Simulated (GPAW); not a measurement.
## O K ELNES/XANES of SiO2 (I-42d) from DFT

Aim: the dependence of the O K near-edge features of SiO2 (I-42d) on volume.

Program: GPAW 26.7.0. Level of theory: X-ray absorption from dipole matrix elements to empty bands, plane-wave PAW LDA. Results are calculated unless marked as measured.

## (1) Starting point

It takes space group I-42d (No. 122, tetragonal). Conventional cell: a = 4.748 Å, b = 4.748 Å, c = 7.488 Å, α = 90.00°, β = 90.00°, γ = 90.00°. Nearest to Si lie 4 O at 1.62 Å. Nearest to O lie 2 Si at 1.62 Å. Farther neighbours and most contacts between anions are not listed.

Coordinates:

```cif
data_structure
_symmetry_space_group_name_H-M 'P 1'
_symmetry_Int_Tables_number 1
_cell_length_a 5.0289
_cell_length_b 5.0289
_cell_length_c 5.0289
_cell_angle_alpha 123.661
_cell_angle_beta 123.661
_cell_angle_gamma 83.768
_cell_volume 84.41
loop_
_atom_site_label
_atom_site_type_symbol
_atom_site_fract_x
_atom_site_fract_y
_atom_site_fract_z
_atom_site_occupancy
Si1 Si 0.75000 0.25000 0.50000 1
Si2 Si 0.00000 0.00000 0.00000 1
O3 O 0.87500 0.00162 0.62662 1
O4 O 0.75162 0.12500 0.12662 1
O5 O 0.37500 0.24838 0.37338 1
O6 O 0.99838 0.62500 0.87338 1
```

## (2) Ground state of the crystal

A plain self-consistent run shows whether there is a gap, which decides the set-up of the core-hole run.

scf.py reads:

```python
import numpy as np
from ase import Atoms
from ase.parallel import parprint, paropen
from gpaw import GPAW, PW, FermiDirac, Mixer, MixerDif, setup_paths
from gpaw.test import gen
setup_paths.insert(0, '.')
gen('O', name='nch1s', xcname='LDA', corehole=(1, 0, 0), write_xml=True)
from gpaw.mpi import world
world.barrier()

atoms = Atoms('Si2O4',
    cell=[[-2.37405, 2.37405, 3.744],
     [2.37405, -2.37405, 3.744],
     [2.37405, 2.37405, -3.744]],
    scaled_positions=[[0.75, 0.25, 0.5],
     [0, 0, 0],
     [0.875, 0.00162, 0.62662],
     [0.75162, 0.125, 0.12662],
     [0.375, 0.24838, 0.37338],
     [0.99838, 0.625, 0.87338]],
    pbc=True)
atoms.calc = calc = GPAW(legacy_gpaw=True, mode=PW(500, force_complex_dtype=True), xc='LDA', setups={2: 'nch1s'},
    kpts={'size': (7, 7, 7), 'gamma': True}, occupations=FermiDirac(0.05),
    charge=0, mixer=Mixer(0.1, 5, 50), maxiter=150,
    convergence={'density': 0.0001, 'eigenstates': 1e-6}, txt='scf.txt')
energy = atoms.get_potential_energy() + calc.get_reference_energy()
ef = calc.get_fermi_level()
out = dict(energy=energy, fermi=ef, forces=atoms.get_forces().tolist())
parprint(f'all-electron energy {energy:.4f} eV, Fermi level {ef:.4f} eV')
ev = np.array([[calc.get_eigenvalues(k, s) for k in range(len(calc.get_ibz_k_points()))] for s in range(calc.get_number_of_spins())])
out['homo'], out['lumo'], out['counts'] = ev[ev < ef].max(), ev[ev > ef].min(), sorted(set((ev < ef).sum((0, 2)).tolist()))
out['filled'] = (ev[:, 0] < ef).sum(1).tolist()
import json
with paropen('out.json', 'w') as f:
    json.dump(out, f)
```

On the command line:

```sh
> OMP_NUM_THREADS=1 mpirun -n 4 gpaw python scf.py
```

Numbers of over 12 decimals in the logs are rounded to 6 here.

What it wrote:

```text
Input parameters:
  convergence: {density: 0.0001,
                eigenstates: 1e-06}
  kpts: {gamma: True,
         size: (7, 7, 7)}
  maxiter: 150
  mixer: {backend: pulay,
          beta: 0.1,
          method: separate,
          nmaxold: 5,
          weight: 50}
  mode: {ecut: 500.0,
         force_complex_dtype: True,
         name: pw}
  occupations: {fixmagmom: False,
                name: fermi-dirac,
                width: 0.05}
  setups: {2: nch1s}

Initialize ...

[... PAW data sets ...]

Reference energy: -23829.058639  # eV

Spin-paired calculation

[... convergence settings ...]
Symmetries present (total): 1
  [... symmetry matrices ...]

343 k-points: 7 x 7 x 7 Monkhorst-Pack grid
172 k-points in the irreducible part of the Brillouin zone
       k-points in crystal coordinates                weights
   0:     0.00000000    0.00000000    0.00000000          1/343
   1:     0.00000000    0.00000000    0.14285714          2/343
   2:     0.00000000    0.00000000    0.28571429          2/343
   3:     0.00000000    0.00000000    0.42857143          2/343
   4:     0.00000000    0.14285714   -0.42857143          2/343
   5:     0.00000000    0.14285714   -0.28571429          2/343
   6:     0.00000000    0.14285714   -0.14285714          2/343
   7:     0.00000000    0.14285714    0.00000000          2/343
   8:     0.00000000    0.14285714    0.14285714          2/343
   9:     0.00000000    0.14285714    0.28571429          2/343
          ...
 171:     0.42857143    0.42857143    0.42857143          2/343

Wave functions: Plane wave expansion
  Cutoff energy: 500.000 eV
  Number of coefficients (min, max): 2126, 2166
  Pulay-stress correction: 0.000000 eV/Ang^3 (de/decut=0.000000)
  Using FFTW library
  Wavefunction extrapolation:
    Improved wavefunction reuse through dual PAW basis

Occupation numbers: Fermi-Dirac:
  width: 0.0500  # eV

Eigensolver
   Davidson(niter=2)

Densities:
  Coarse grid: 27*27*27 grid
  Fine grid: 54*54*54 grid
  Total Charge: 0.000000

Density mixing:
  Method: separate
  Backend: pulay
  Linear mixing parameter: 0.1
  old densities: 5
  Width of damping distribution: 1.1
  Damping of long wavelength oscillations: 50

[... Hamiltonian set-up ...]
Number of atoms: 6
Number of atomic orbitals: 24
Number of bands in calculation: 24
Number of valence electrons: 32
Bands to converge: occupied

... initialized

Initializing position-dependent things.

Density initialized from atomic densities
Creating initial wave functions:
  24 bands from LCAO basis set

               O
         O
           OSi
             O

          Si

Atomic positions and initial magnetic moments

Positions:
   0 Si     0.000000    2.374050    1.872000    ( 0.0000,  0.0000,  0.0000)
   1 Si     0.000000    0.000000    0.000000    ( 0.0000,  0.0000,  0.0000)
   2 O     -0.585821    3.561075    0.936000    ( 0.0000,  0.0000,  0.0000)
   3 O     -1.187025    1.788229    2.808000    ( 0.0000,  0.0000,  0.0000)
   4 O      0.585821    1.187025    0.936000    ( 0.0000,  0.0000,  0.0000)
   5 O      1.187025    2.959871    2.808000    ( 0.0000,  0.0000,  0.0000)

Unit cell:
           periodic     x           y           z      points  spacing
  1. axis:    yes   -2.374050    2.374050    3.744000    27     0.1485
  2. axis:    yes    2.374050   -2.374050    3.744000    27     0.1485
  3. axis:    yes    2.374050    2.374050   -3.744000    27     0.1243

  Lengths:   5.028893   5.028893   5.028893
  Angles:  123.660937 123.660937  83.768024

Effective grid spacing dv^(1/3) = 0.1625

iter:   1   -55.892386
iter:   2   -53.426739   -1.31  -0.73
iter:   3   -50.610234   -0.94  -0.83
iter:   4   -50.614425   -1.94  -1.22
iter:   5   -50.578321   -2.27  -1.47
iter:   6   -50.574249   -3.50  -2.30
iter:   7   -50.572672c  -4.08  -2.37
iter:   8   -50.572105c  -3.92  -2.64
iter:   9   -50.571886c  -4.17  -2.90
iter:  10   -50.571611c  -5.02  -2.99
iter:  11   -50.571611c  -6.87c -4.22c

Converged after 11 iterations.

Dipole moment: (-4.692458, 4.692453, 0.000009) |e|*Ang

Energy contributions relative to reference atoms: (reference = -23829.058639)

Kinetic:        +45.429167
Potential:      -40.565915
External:        +0.000000
XC:             -55.429299
Entropy (-ST):   -0.000000
Local:           -0.005564
SIC:             +0.000000
--------------------------
Free energy:    -50.571611
Extrapolated:   -50.571611

Showing only first 2 kpts
 Kpt  Band  Eigenvalues  Occupancy
  0    14     -0.17087    2.00000
  0    15     -0.17078    2.00000
  0    16      5.65451    0.00000
  0    17      8.25173    0.00000

  1    14     -0.21606    2.00000
  1    15     -0.20476    2.00000
  1    16      6.13617    0.00000
  1    17      8.57444    0.00000

Fermi level: 0.99379

Gap: 5.825 eV
Transition (v -> c):
  (s=0, k=0, n=15, [0.00, 0.00, 0.00]) -> (s=0, k=0, n=16, [0.00, 0.00, 0.00])
No difference between direct/indirect transitions

Forces in eV/Ang:
  0 Si    0.00001    0.00000    0.00006
  1 Si    0.00000    0.00002    0.00006
  2 O     0.01974   -0.00014   -0.00012
  3 O    -0.00024    0.01973   -0.00018
  4 O    -0.01955   -0.00004    0.00008
  5 O     0.00003   -0.01957    0.00009
Scalar-relativistic atomic LDA calculation for O (Oxygen, Z=8)
Core hole in 1s state (1s occupation: 2.0)
300 radial gridpoints.
|------------------------------------------------|
|------------------------------------------------|
[... the atom generator's iteration count ...]

Energy contributions:
-------------------------
Kinetic:      +74.266897
XC:            -7.772280
Potential:   -141.018865
-------------------------
Total:        -74.524248

state      eigenvalue         ekin         rmax
-----------------------------------------------
1s^2.0 :   -18.772897    28.821965        0.130
2s^2.0 :    -0.872866     3.204810        0.874
2p^4.0 :    -0.337925     2.553337        0.813
-----------------------------------------------
(units: Bohr and Hartree)

Generating PAW setup
Kinetic energy of the core from tauc = 57.689706
Cutoffs:
rc(s)=1.300
rc(p)=1.130
rc(d)=1.170
rc(vbar)=1.300
rc(comp)=1.260
rc(nct)=1.300

Kinetic energy of the core states: 57.643930
Charge: 0.0
Core electrons: 2.0
Valence electrons: 6.0
Pseudo-core charge: 0.000776
Shape function alpha=6.299
Pseudo-electron charge 5.666261
state    eigenvalue         norm
--------------------------------
2s(2) :    -0.872866     1.079797
*s    :     0.127134
2p(4) :    -0.337925     0.876472
*p    :     0.662075
*d    :     0.000000
--------------------------------

Diagonalizing with gridspacing h=0.050

state   all-electron     PAW
-------------------------------
2s:      -0.872866    -0.873954
2p:      -0.337925    -0.341740
*d:                    0.050276
*f:                    0.077289
-------------------------------
all-electron energy -23879.6303 eV, Fermi level 0.9938 eV
```

Run time: 44 s. Hardware: 4 MPI ranks of Arm Neoverse V2, shared host; peak memory 0.25 GiB.

The mesh shows a gap of 5.83 eV, so the hole is first treated in a charged cell, without the excited electron.

## (3) Supercell without a hole, the energy reference

The photon energy needs a difference of total energies, so the cell and mesh of the coming hole run are first run without a hole.

scf.py: that of step 2 with these lines changed.

```diff
@@ -10,15 +10,21 @@
 
-atoms = Atoms('Si2O4',
+atoms = Atoms('Si4O8',
     cell=[[-2.37405, 2.37405, 3.744],
      [2.37405, -2.37405, 3.744],
-     [2.37405, 2.37405, -3.744]],
-    scaled_positions=[[0.75, 0.25, 0.5],
+     [4.7481, 4.7481, 0]],
+    scaled_positions=[[0.5, 0, 0.25],
+     [0, 0.5, 0.75],
      [0, 0, 0],
-     [0.875, 0.00162, 0.62662],
-     [0.75162, 0.125, 0.12662],
-     [0.375, 0.24838, 0.37338],
-     [0.99838, 0.625, 0.87338]],
+     [0.5, 0.5, 0.5],
+     [0.56169, 0.68831, 0.31331],
+     [0.06169, 0.18831, 0.81331],
+     [0.68831, 0.06169, 0.06331],
+     [0.18831, 0.56169, 0.56331],
+     [0.18831, 0.06169, 0.18669],
+     [0.68831, 0.56169, 0.68669],
+     [0.56169, 0.18831, 0.43669],
+     [0.06169, 0.68831, 0.93669]],
     pbc=True)
-atoms.calc = calc = GPAW(legacy_gpaw=True, mode=PW(500, force_complex_dtype=True), xc='LDA', setups={2: 'nch1s'},
-    kpts={'size': (7, 7, 7), 'gamma': True}, occupations=FermiDirac(0.05),
+atoms.calc = calc = GPAW(legacy_gpaw=True, mode=PW(500, force_complex_dtype=True), xc='LDA', setups={4: 'nch1s'},
+    kpts={'size': (4, 4, 3), 'gamma': True}, occupations=FermiDirac(0.02),
     charge=0, mixer=Mixer(0.1, 5, 50), maxiter=150,
```

What it wrote:

```text
Input parameters:
  convergence: {density: 0.0001,
                eigenstates: 1e-06}
  kpts: {gamma: True,
         size: (4, 4, 3)}
  maxiter: 150
  mixer: {backend: pulay,
          beta: 0.1,
          method: separate,
          nmaxold: 5,
          weight: 50}
  mode: {ecut: 500.0,
         force_complex_dtype: True,
         name: pw}
  occupations: {fixmagmom: False,
                name: fermi-dirac,
[...]
--------------------------------
2s(2) :    -0.872866     1.079797
*s    :     0.127134
2p(4) :    -0.337925     0.876472
*p    :     0.662075
*d    :     0.000000
--------------------------------

Diagonalizing with gridspacing h=0.050

state   all-electron     PAW
-------------------------------
2s:      -0.872866    -0.873954
2p:      -0.337925    -0.341740
*d:                    0.050276
*f:                    0.077289
-------------------------------
all-electron energy -47759.2603 eV, Fermi level 0.8940 eV
[key lines of the parts left out:]
Converged after 14 iterations.
Dipole moment: (0.000000, -0.000000, -15.829779) |e|*Ang
Free energy:   -101.143013
Fermi level: 0.89399
```

Run time: 30 s. Hardware: 4 MPI ranks; peak memory 0.25 GiB; 2 min of CPU time.

Reference energy: -47759.260 eV with the cores included.

(Continued in part 2 of 4.)

[Banner, clock and machine lines of the logs are left out without a mark of their own.]

[Logs are printed without paths, hosts, clocks, repeated set-up lines and the standing remarks that a program may print on its own settings, such as how far it seeks lower states.]

[Hosts, paths, dates, database ids (printed as entryN), source tags and the programs' standing remarks are cut or masked in the printed files.]

[Lists of maxima count a maximum above −3 eV only where it reaches 4 % of the highest in the window and stands out from its surroundings by 2 % of it (1.5 % where it reaches 55 %); shoulders and weaker maxima are passed over, and of the rest the first, up to two pre-edge ones and the few strongest are named.]
